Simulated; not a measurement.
**F on Ca(100): change of the work function**

How does F on the hollow site change the work function of Ca(100) as the layer fills?

Calculated with an electronic-structure code; plane-wave DFT, PBE-D3(BJ), built-in PAW, in the first sound run; inputs show where later runs differ.

## Step 1: Starting point

The cell holds 4 atoms: 4 Ca. Its edges and angles: a = 3.946 Å, b = 3.946 Å, c = 26.370 Å, α = 90.0°, β = 90.0°, γ = 90.0°. Vacuum lies along c.

## Step 2: The clean slab

The bare slab comes first, as the zero from which every change is counted. The two lowest layers are held at bulk places and the upper ones relax. The dipole correction removes the false field that a one-sided slab makes across the periodic vacuum, so each face gets a flat vacuum level of its own.

Contents of input.yaml:

```yaml
crystal:
  lattice:
    - [3.945655839, 0.0, 0.0]
    - [0.0, 3.945655839, 0.0]
    - [0.0, 0.0, 26.37]
  atoms:
    - { symbol: Ca, position: [0.5, 0.5, 0.3412969283] }
    - { symbol: Ca, position: [0.0, 0.0, 0.4470989761] }
    - { symbol: Ca, position: [0.5, 0.5, 0.5529010239] }
    - { symbol: Ca, position: [0.0, 0.0, 0.6587030717] }
kpoints:
  mp_grid: { grid: [8, 8, 1] }
hamiltonian:
  xc: pbe
  dispersion: d3bj
scf:
  occupations: { method: fermi_dirac, width: 0.1 }
  convergence: { dr2_threshold: 1.0e-08 }
efield:
  axis: 3
  dipole_correction: true
  ramp_position: 0.97
  ramp_width: 0.06
relax:
  f_tol: 0.02
  max_steps: 60
  constraints: [{ sites: [0, 1] }]
output:
  write_potential: true
  write_density: true
  volumetric_format: npy
```

On the command line:

```bash
$ dft run input.yaml --threads 4 --pin off --max-ram 12288MiB --backend cpu --events-out ev --progress --plain --runs-dir out
```

Numbers of over 12 decimals in the logs are rounded to 6 here.

Output:

```text
Engine: dft, aarch64-unknown-linux-gnu
Pseudopotentials: kind: paw
Pseudopotential: Ca, paw, valence charge 10, recommended cutoff 420 eV (normal), Ca.paw
Functional definition: PBE
  parameter kappa = 0.804
  parameter beta = 0.066725
  exchange = pbe_x(kappa = kappa, mu = beta*pi^2/3)
  correlation = pbe_c(beta = beta)
Crystal: 4 atoms, lattice volume = 410.533 Å³
Basis set: ecut = 420 eV, 8073 PW (Γ), exchange–correlation on 54×54×360 points (8 copies of the dense FFT grid, shifted against one another)
Bands: 24, of which v1, the nominal top of the filled ones, is band 20 counted from 1 (19 counted from 0)
Symmetry: 8 space group operations
k-points: 15 of 64
Non-local potential: Ca, projectors of the file, l = 0: 3, l = 1: 2, l = 2: 2
PAW form: soft (Blöchl's): semilocal exchange-correlation on the pseudo side does not see the compensation charge
PAW one-centre angular grid: Ca, 110 points (default); XC on 64 Gauss nodes
Initial density: superposition of atomic densities (neutral atoms: chi_scale 0, normalization atom), corrected by the library's trained network
Initial wavefunctions: pseudopotential atomic-orbital guess
Functional: x = pbe(κ = 0.804, μ = 0.219515), c = pbe(β = 0.066725)
SCF iter   1: F=—  HF=-7267.323000 eV  |F-HF|=—  |Δ(HF+E_count)|=         —  Δρ=1.82e-3  dr2=3.38e-1  ethr=1.77e-3  p=0.000 e·Å  D=9.96e-16 V/Å  ΔV_dip=-0.00 eV  dr2_dipole=2.91e-9  V_vac-E_F(+/−)=2.63/2.63 eV  ⟨swp⟩=11.8  Hψ=4765  notcnv=0
efield: sawtooth ramp at fractional position 0.9700 (set: `efield.ramp_position`, or a place that a band, a saddle search or an elastic batch's reference lends), width 0.0600; the density the first Hamiltonian is built on has a dipole p = 0.000 e·Å; the dipole correction subtracts the counter field D = 9.96e-16 V/Å, which shifts the + side's vacuum level by -0.00 eV against the − side's; the planar-averaged density in the ramp window peaks in size at 1.9e-5 e/Å³
automatic band count: the SCF goes on with 28 bands, as 24 were too few: the levels above may hold too much charge
preconditioner: auto → LDOS  [metal: Δε(μ)=0.012 eV  Ē_g=2.282 eV  σ=0.100 eV  W_gap=0.03  n_scr=42 (ndim 8)  ℏωp=5.2 eV  f_vac=0.496  D(μ)=5.60/eV (n_scr^D=12)  β→1.0]
SCF iter   2: F=—  HF=-7267.304597 eV  |F-HF|=—  |Δ(HF+E_count)|=   1.84e-2  Δρ=7.87e-4  dr2=5.32e-3  ethr=8.46e-4  p=-0.000 e·Å  D=-8.34e-5 V/Å  ΔV_dip=0.00 eV  dr2_dipole=2.24e-6  V_vac-E_F(+/−)=2.79/2.79 eV  ⟨swp⟩=2.2  Hψ=575  notcnv=0
SCF iter   3: F=—  HF=-7267.305164 eV  |F-HF|=—  |Δ(HF+E_count)|=   5.66e-4  Δρ=5.50e-4  dr2=3.99e-3  ethr=1.33e-5  p=0.000 e·Å  D=1.54e-5 V/Å  ΔV_dip=-0.00 eV  dr2_dipole=3.10e-6  V_vac-E_F(+/−)=2.76/2.76 eV  ⟨swp⟩=2.0  Hψ=702  notcnv=0
SCF iter   4: F=—  HF=-7267.304690 eV  |F-HF|=—  |Δ(HF+E_count)|=   4.74e-4  Δρ=1.41e-4  dr2=8.86e-4  ethr=9.97e-6  p=0.000 e·Å  D=2.60e-5 V/Å  ΔV_dip=-0.00 eV  dr2_dipole=1.46e-6  V_vac-E_F(+/−)=2.76/2.76 eV  ⟨swp⟩=1.9  Hψ=507  notcnv=0
SCF iter   5: F=—  HF=-7267.304655 eV  |F-HF|=—  |Δ(HF+E_count)|=   3.47e-5  Δρ=3.75e-5  dr2=4.04e-5  ethr=2.22e-6  p=0.000 e·Å  D=1.74e-5 V/Å  ΔV_dip=-0.00 eV  dr2_dipole=3.09e-8  V_vac-E_F(+/−)=2.76/2.77 eV  ⟨swp⟩=1.0  Hψ=420  notcnv=0
SCF iter   6: F=—  HF=-7267.304707 eV  |F-HF|=—  |Δ(HF+E_count)|=   5.13e-5  Δρ=8.74e-6  dr2=3.89e-7  ethr=1.01e-7  p=0.000 e·Å  D=7.58e-6 V/Å  ΔV_dip=-0.00 eV  dr2_dipole=9.61e-9  V_vac-E_F(+/−)=2.77/2.77 eV  ⟨swp⟩=2.1  Hψ=499  notcnv=0
SCF iter   7: F=—  HF=-7267.304860 eV  |F-HF|=—  |Δ(HF+E_count)|=   1.53e-4  Δρ=2.60e-6  dr2=1.06e-7  ethr=9.71e-10  p=0.000 e·Å  D=3.56e-6 V/Å  ΔV_dip=-0.00 eV  dr2_dipole=5.93e-10  V_vac-E_F(+/−)=2.77/2.77 eV  ⟨swp⟩=2.3  Hψ=764  notcnv=0
SCF iter   8: F=-7267.304860 eV  HF=-7267.304860 eV  |F-HF|=5.09e-9  |Δ(HF+E_count)|=   8.60e-9  Δρ=8.26e-7  dr2=8.25e-9  ethr=2.50e-11  p=0.000 e·Å  D=1.09e-6 V/Å  ΔV_dip=-0.00 eV  dr2_dipole=1.13e-10  V_vac-E_F(+/−)=2.77/2.77 eV  ⟨swp⟩=7.6  Hψ=2643  notcnv=0
SCF 1 converged in 8 iterations: F = -7267.304860 eV  dr2 = 8.25e-9
  greatest PAW one-centre occupation: 0.996 electrons in one spin orbital (limit 2), on the Ca atom at site 3 (counted from 0), in its partial waves of l = 0
relax step   1: F+E_penalty+E_count = -7267.30485992 eV  Δ(F+E_penalty+E_count) = +0.000e0 eV  max|allowed force component| = 1.815e-1 eV/Å  Δτ_max = 0.0000 Å  (8 SCF iters, accepted)
Bands: 28, of which v1, the nominal top of the filled ones, is band 20 counted from 1 (19 counted from 0)
Initial density: handed on by an earlier stage of this run
Initial wavefunctions: those handed on with the density
iter 1 solved again at ethr=3.44e-4 eV; its pass at ethr=3.10e-3 eV (dr2=1.37e-1 eV) is discarded
SCF iter   1: F=—  HF=-7267.332170 eV  |F-HF|=—  |Δ(HF+E_count)|=         —  Δρ=1.63e-3  dr2=1.43e-1  ethr=3.44e-4  p=0.000 e·Å  D=1.09e-6 V/Å  ΔV_dip=-0.00 eV  dr2_dipole=9.17e-3  V_vac-E_F(+/−)=2.79/2.79 eV  ⟨swp⟩=1.0  Hψ=2005  notcnv=0
efield: sawtooth ramp at fractional position 0.9700 (set: `efield.ramp_position`, or a place that a band, a saddle search or an elastic batch's reference lends), width 0.0600; the density the first Hamiltonian is built on has a dipole p = 0.000 e·Å; the dipole correction subtracts the counter field D = 1.09e-6 V/Å, which shifts the + side's vacuum level by -0.00 eV against the − side's; the planar-averaged density in the ramp window peaks in size at 5.0e-7 e/Å³
preconditioner: auto → LDOS  [metal: Δε(μ)=0.038 eV  Ē_g=2.323 eV  σ=0.100 eV  W_gap=0.09  n_scr=42 (ndim 8)  ℏωp=5.2 eV  f_vac=0.505  D(μ)=5.08/eV (n_scr^D=12)  β→1.0]
SCF iter   2: F=—  HF=-7267.325530 eV  |F-HF|=—  |Δ(HF+E_count)|=   6.64e-3  Δρ=7.56e-4  dr2=1.38e-2  ethr=3.44e-4  p=0.012 e·Å  D=5.33e-3 V/Å  ΔV_dip=-0.14 eV  dr2_dipole=2.28e-3  V_vac-E_F(+/−)=2.63/2.77 eV  ⟨swp⟩=1.9  Hψ=478  notcnv=0
SCF iter   3: F=—  HF=-7267.324085 eV  |F-HF|=—  |Δ(HF+E_count)|=   1.45e-3  Δρ=3.16e-4  dr2=1.36e-3  ethr=3.44e-5  p=0.004 e·Å  D=1.94e-3 V/Å  ΔV_dip=-0.05 eV  dr2_dipole=2.10e-5  V_vac-E_F(+/−)=2.72/2.77 eV  ⟨swp⟩=2.1  Hψ=564  notcnv=0
SCF iter   4: F=—  HF=-7267.324038 eV  |F-HF|=—  |Δ(HF+E_count)|=   4.66e-5  Δρ=1.26e-4  dr2=1.39e-4  ethr=3.40e-6  p=0.003 e·Å  D=1.30e-3 V/Å  ΔV_dip=-0.03 eV  dr2_dipole=1.97e-7  V_vac-E_F(+/−)=2.74/2.77 eV  ⟨swp⟩=2.0  Hψ=612  notcnv=0
SCF iter   5: F=—  HF=-7267.324034 eV  |F-HF|=—  |Δ(HF+E_count)|=   4.55e-6  Δρ=2.36e-5  dr2=1.12e-5  ethr=3.47e-7  p=0.002 e·Å  D=7.42e-4 V/Å  ΔV_dip=-0.02 eV  dr2_dipole=2.14e-6  V_vac-E_F(+/−)=2.75/2.77 eV  ⟨swp⟩=2.0  Hψ=687  notcnv=0
[...]
preconditioner: auto → LDOS  [metal: Δε(μ)=0.053 eV  Ē_g=2.356 eV  σ=0.100 eV  W_gap=0.13  n_scr=42 (ndim 8)  ℏωp=5.2 eV  f_vac=0.514  D(μ)=4.88/eV (n_scr^D=12)  β→1.0]
SCF iter   2: F=—  HF=-7267.335319 eV  |F-HF|=—  |Δ(HF+E_count)|=   9.08e-3  Δρ=9.40e-4  dr2=2.20e-2  ethr=4.07e-4  p=0.017 e·Å  D=7.48e-3 V/Å  ΔV_dip=-0.20 eV  dr2_dipole=3.65e-3  V_vac-E_F(+/−)=2.58/2.77 eV  ⟨swp⟩=2.3  Hψ=633  notcnv=0
SCF iter   3: F=—  HF=-7267.332956 eV  |F-HF|=—  |Δ(HF+E_count)|=   2.36e-3  Δρ=3.70e-4  dr2=1.79e-3  ethr=5.50e-5  p=0.007 e·Å  D=3.02e-3 V/Å  ΔV_dip=-0.08 eV  dr2_dipole=1.18e-5  V_vac-E_F(+/−)=2.70/2.78 eV  ⟨swp⟩=2.0  Hψ=618  notcnv=0
SCF iter   4: F=—  HF=-7267.332898 eV  |F-HF|=—  |Δ(HF+E_count)|=   5.74e-5  Δρ=1.42e-4  dr2=1.82e-4  ethr=4.47e-6  p=0.005 e·Å  D=2.28e-3 V/Å  ΔV_dip=-0.06 eV  dr2_dipole=6.04e-9  V_vac-E_F(+/−)=2.72/2.78 eV  ⟨swp⟩=2.0  Hψ=603  notcnv=0
SCF iter   5: F=—  HF=-7267.332892 eV  |F-HF|=—  |Δ(HF+E_count)|=   6.30e-6  Δρ=3.29e-5  dr2=1.68e-5  ethr=4.55e-7  p=0.004 e·Å  D=1.61e-3 V/Å  ΔV_dip=-0.04 eV  dr2_dipole=2.21e-6  V_vac-E_F(+/−)=2.74/2.78 eV  ⟨swp⟩=2.1  Hψ=660  notcnv=0
SCF iter   6: F=—  HF=-7267.332917 eV  |F-HF|=—  |Δ(HF+E_count)|=   2.47e-5  Δρ=1.08e-5  dr2=9.17e-7  ethr=4.20e-8  p=0.003 e·Å  D=1.42e-3 V/Å  ΔV_dip=-0.04 eV  dr2_dipole=1.58e-7  V_vac-E_F(+/−)=2.74/2.78 eV  ⟨swp⟩=2.0  Hψ=532  notcnv=0
SCF iter   7: F=—  HF=-7267.333068 eV  |F-HF|=—  |Δ(HF+E_count)|=   1.52e-4  Δρ=2.96e-6  dr2=5.15e-8  ethr=2.29e-9  p=0.003 e·Å  D=1.39e-3 V/Å  ΔV_dip=-0.04 eV  dr2_dipole=1.63e-9  V_vac-E_F(+/−)=2.74/2.78 eV  ⟨swp⟩=2.0  Hψ=757  notcnv=0
SCF iter   8: F=-7267.333068 eV  HF=-7267.333068 eV  |F-HF|=4.50e-9  |Δ(HF+E_count)|=   4.11e-8  Δρ=1.16e-6  dr2=8.99e-9  ethr=2.50e-11  p=0.003 e·Å  D=1.39e-3 V/Å  ΔV_dip=-0.04 eV  dr2_dipole=8.79e-12  V_vac-E_F(+/−)=2.74/2.78 eV  ⟨swp⟩=9.2  Hψ=2568  notcnv=0
SCF 3 converged in 8 iterations: F = -7267.333068 eV  dr2 = 8.99e-9
relax step   3: F+E_penalty+E_count = -7267.33306845 eV  Δ(F+E_penalty+E_count) = -8.855e-3 eV  max|allowed force component| = 3.094e-2 eV/Å  Δτ_max = 0.1934 Å  (8 SCF iters, accepted)
SCF iter   1: F=—  HF=-7267.333434 eV  |F-HF|=—  |Δ(HF+E_count)|=         —  Δρ=3.04e-4  dr2=1.10e-2  ethr=6.08e-5  p=0.003 e·Å  D=1.39e-3 V/Å  ΔV_dip=-0.04 eV  dr2_dipole=3.28e-3  V_vac-E_F(+/−)=2.74/2.78 eV  ⟨swp⟩=3.2  Hψ=974  notcnv=0
efield: sawtooth ramp at fractional position 0.9700 (set: `efield.ramp_position`, or a place that a band, a saddle search or an elastic batch's reference lends), width 0.0600; the density the first Hamiltonian is built on has a dipole p = 0.003 e·Å; the dipole correction subtracts the counter field D = 1.39e-3 V/Å, which shifts the + side's vacuum level by -0.04 eV against the − side's; the planar-averaged density in the ramp window peaks in size at 4.1e-7 e/Å³
preconditioner: auto → LDOS  [metal: Δε(μ)=0.059 eV  Ē_g=2.340 eV  σ=0.100 eV  W_gap=0.15  n_scr=42 (ndim 8)  ℏωp=5.2 eV  f_vac=0.512  D(μ)=5.03/eV (n_scr^D=12)  β→1.0]
SCF iter   2: F=—  HF=-7267.333062 eV  |F-HF|=—  |Δ(HF+E_count)|=   3.72e-4  Δρ=1.26e-4  dr2=6.44e-4  ethr=2.75e-5  p=0.003 e·Å  D=1.36e-3 V/Å  ΔV_dip=-0.04 eV  dr2_dipole=1.55e-4  V_vac-E_F(+/−)=2.75/2.78 eV  ⟨swp⟩=1.0  Hψ=540  notcnv=0
SCF iter   3: F=—  HF=-7267.333043 eV  |F-HF|=—  |Δ(HF+E_count)|=   1.90e-5  Δρ=6.49e-5  dr2=5.45e-5  ethr=1.61e-6  p=0.003 e·Å  D=1.38e-3 V/Å  ΔV_dip=-0.04 eV  dr2_dipole=1.04e-7  V_vac-E_F(+/−)=2.75/2.78 eV  ⟨swp⟩=2.0  Hψ=465  notcnv=0
SCF iter   4: F=—  HF=-7267.333058 eV  |F-HF|=—  |Δ(HF+E_count)|=   1.45e-5  Δρ=1.96e-5  dr2=3.61e-6  ethr=1.36e-7  p=0.003 e·Å  D=1.31e-3 V/Å  ΔV_dip=-0.03 eV  dr2_dipole=1.12e-7  V_vac-E_F(+/−)=2.75/2.78 eV  ⟨swp⟩=2.0  Hψ=513  notcnv=0
SCF iter   5: F=—  HF=-7267.333214 eV  |F-HF|=—  |Δ(HF+E_count)|=   1.57e-4  Δρ=5.13e-6  dr2=2.72e-7  ethr=9.02e-9  p=0.003 e·Å  D=1.28e-3 V/Å  ΔV_dip=-0.03 eV  dr2_dipole=2.93e-8  V_vac-E_F(+/−)=2.75/2.78 eV  ⟨swp⟩=2.0  Hψ=595  notcnv=0
SCF iter   6: F=—  HF=-7267.333214 eV  |F-HF|=—  |Δ(HF+E_count)|=   8.34e-8  Δρ=2.87e-6  dr2=8.67e-8  ethr=6.80e-10  p=0.003 e·Å  D=1.27e-3 V/Å  ΔV_dip=-0.03 eV  dr2_dipole=5.52e-9  V_vac-E_F(+/−)=2.75/2.78 eV  ⟨swp⟩=2.0  Hψ=614  notcnv=0
SCF iter   7: F=-7267.333214 eV  HF=-7267.333214 eV  |F-HF|=2.32e-10  |Δ(HF+E_count)|=   9.21e-9  Δρ=4.18e-7  dr2=2.17e-9  ethr=2.50e-11  p=0.003 e·Å  D=1.26e-3 V/Å  ΔV_dip=-0.03 eV  dr2_dipole=5.04e-11  V_vac-E_F(+/−)=2.75/2.78 eV  ⟨swp⟩=7.3  Hψ=2651  notcnv=0
SCF 4 converged in 7 iterations: F = -7267.333214 eV  dr2 = 2.17e-9
relax step   4: F+E_penalty+E_count = -7267.33321418 eV  Δ(F+E_penalty+E_count) = -1.457e-4 eV  max|allowed force component| = 1.614e-2 eV/Å  Δτ_max = 0.0234 Å  (7 SCF iters, accepted)
NSCF: frozen V_eff on 15 k-points
the band table was solved once a step of the walk had ended and its energy, with any forces and stress, was formed, with the checks that follow a solve (2220 applications of the Hamiltonian). They found nothing against the state; the energy, forces and stress were not computed again (output.eigenvalues in the input reference)
SCF converged after 7 iterations
Free energy (F): -7267.333214 eV
Harris-Foulkes:  -7267.333214 eV  (|F-HF|=2.32e-10)
Internal energy: -7267.168390 eV  (E = F + TS)
E sigma→0 (E₀):  -7267.250802 eV
Entropy (-TS):   -0.164824 eV (-41.206 meV/atom)
Fermi energy:    0.513774 eV
Dipole field:    D = 0.001255 V/Å  (p = 0.002847 e·Å, saw-weighted, corrected)
Work function:   Φ+ = 2.7484 eV   Φ− = 2.7815 eV
Levels:          The Fermi level and band energies are counted from a zero that moves with the ramp; work functions are not
--- Per-component energies (eV) ---
  E_band       = -885.935990
  E_kinetic    = 1100.267063
  E_local      = -18329.342196  (includes V_loc(G=0)·N_el)
  E_nonlocal   = 254.669011
  E_hartree    = 8511.016643
  E_xc         = -542.241333
  E_vxc        = -675.747307  (∫ρ·V_xc dr)
  E_paw        = -3432.896688  (= ΣΔE_a)
  E_vpaw       = -257.821879  (= ΣTr[D̂ρ^β])
  E_aug_tail   = -0.000024  (compensation charges beyond the density's cutoff)
  E_efield     = 0.000002  (sawtooth field / dipole correction)
  E_vefield    = 0.006603  (∫n·V_field dr)
  E_ewald      = 5172.069520
  E_disp       = -0.710387  (pairwise vdW)
  E_smearing   = -0.164824  (= −TS)
  E_closure    = -0.000000  (closes the sum)
  Σ components = -7267.333214   (vs F -7267.333214, Δ=0.00e0)
--- Forces (eV/Å), atoms counted from 1 ---
  atom   1  Ca    -0.00000000     0.00000000     0.18896493
  atom   2  Ca     0.00000000     0.00000000    -0.19871120
  atom   3  Ca     0.00000000     0.00000000     0.01614180
  atom   4  Ca    -0.00000000     0.00000000    -0.00640477
  max |Σ_I F_I| component: 9.25e-6 eV/Å
--- Band table (eV; the first three rows and the last of 15) ---
  k-point 0: bands = [... 16 lower, -3.3062, -2.6204, -1.5855, -0.4716, 0.9714, 1.0633, 1.0795, 1.3352, ... 4 higher]
  k-point 1: bands = [... 16 lower, -3.1346, -2.4567, -1.4306, -0.3308, 1.0273, 1.0444, 1.1698, 1.3179, ... 4 higher]
  k-point 2: bands = [... 16 lower, -2.6375, -1.9872, -0.9960, 0.0574, 0.7656, 1.1003, 1.1845, 1.4039, ... 4 higher]
  k-point 14: bands = [... 16 lower, 0.1765, 0.1808, 0.5841, 0.5941, 1.0339, 1.0339, 1.0793, 1.0793, ... 4 higher]
--- Relaxed structure (4 steps of the walk, 4 accepted, 0 SCFs on fresh bases) ---
  F+E_penalty+E_count = -7267.33321418 eV   max|allowed force component| = 1.614e-2 eV/Å
  atoms:
    - { symbol: Ca, position: [0.5, 0.5, 0.3412969283] }
    - { symbol: Ca, position: [0.0, 0.0, 0.447099] }
    - { symbol: Ca, position: [0.5, 0.5, 0.546479] }
    - { symbol: Ca, position: [0, 0.0, 0.645182] }
```

The job ended after 15 s (4 threads of Arm Neoverse V1, shared host; peak memory 0.65 GiB).

The steps of the relaxation:

```
step  energy less that of the first step (eV)  largest force component (eV/Å)
   1                                   0.0000                          0.1815
   2                                  -0.0194                          0.1102
   3                                  -0.0282                          0.0309
   4                                  -0.0284                          0.0161
```

The run keeps the 8 symmetry operations that it works with, so distortions that break them were not tested.

The atoms that moved most (Å):

```csv
atom,dx,dy,dz,length
Ca4,0.000,0.000,-0.357,0.357
Ca3,0.000,0.000,-0.169,0.169
```

The relaxed structure:

```xyz
4
Lattice="3.9457 0.0000 0.0000 0.0000 3.9457 0.0000 0.0000 0.0000 26.3700" Properties=species:S:1:pos:R:3
Ca    1.9728    1.9728    9.0000
Ca    0.0000    0.0000   11.7900
Ca    1.9728    1.9728   14.4107
Ca    0.0000    0.0000   17.0134
```

Numbers from this step:

```
energy at zero smearing        : -7267.2508 eV
work function, upper face      : 2.748 eV
work function, lower face      : 2.782 eV
dipole along the normal        : 0.002847 e·Å
step between the vacuum levels : -0.03309 eV
```

Running mean over 2.79 Å of the planar mean; the ramp of the sawtooth is left out. Table of electron's electrostatic potential energy less the Fermi level by z:

```csv
z (Å),electron's electrostatic potential energy less the Fermi level (eV)
4,2.78
5,2.74
6,2.54
7,1.46
8,-1.84
9,-3.02
10,-2.88
11,-2.76
12,-2.88
13,-3.37
14,-2.94
15,-3.04
16,-3.45
17,-3.07
18,-1.86
19,1.42
20,2.51
21,2.71
22,2.74
23,2.75
```

The relaxation took 4 steps and lowered the energy by 0.028 eV; the largest force on the free atoms ends at 0.016 eV/Å.

The work function of the upper face is 2.75 eV.

[end of part 1 of 5]

[Logs are printed without paths, hosts, clocks, repeated set-up lines and the standing remarks that a program may print on its own settings, such as how far it seeks lower states.]

[Hosts, paths, dates, database ids (printed as entryN), source tags and the programs' standing remarks are cut or masked in the printed files.]

[Maps of the electrostatic potential energy from the program leave out the sawtooth potential of an applied field or a dipole correction, so their vacuum need not be flat; planar profiles and work functions include it.]
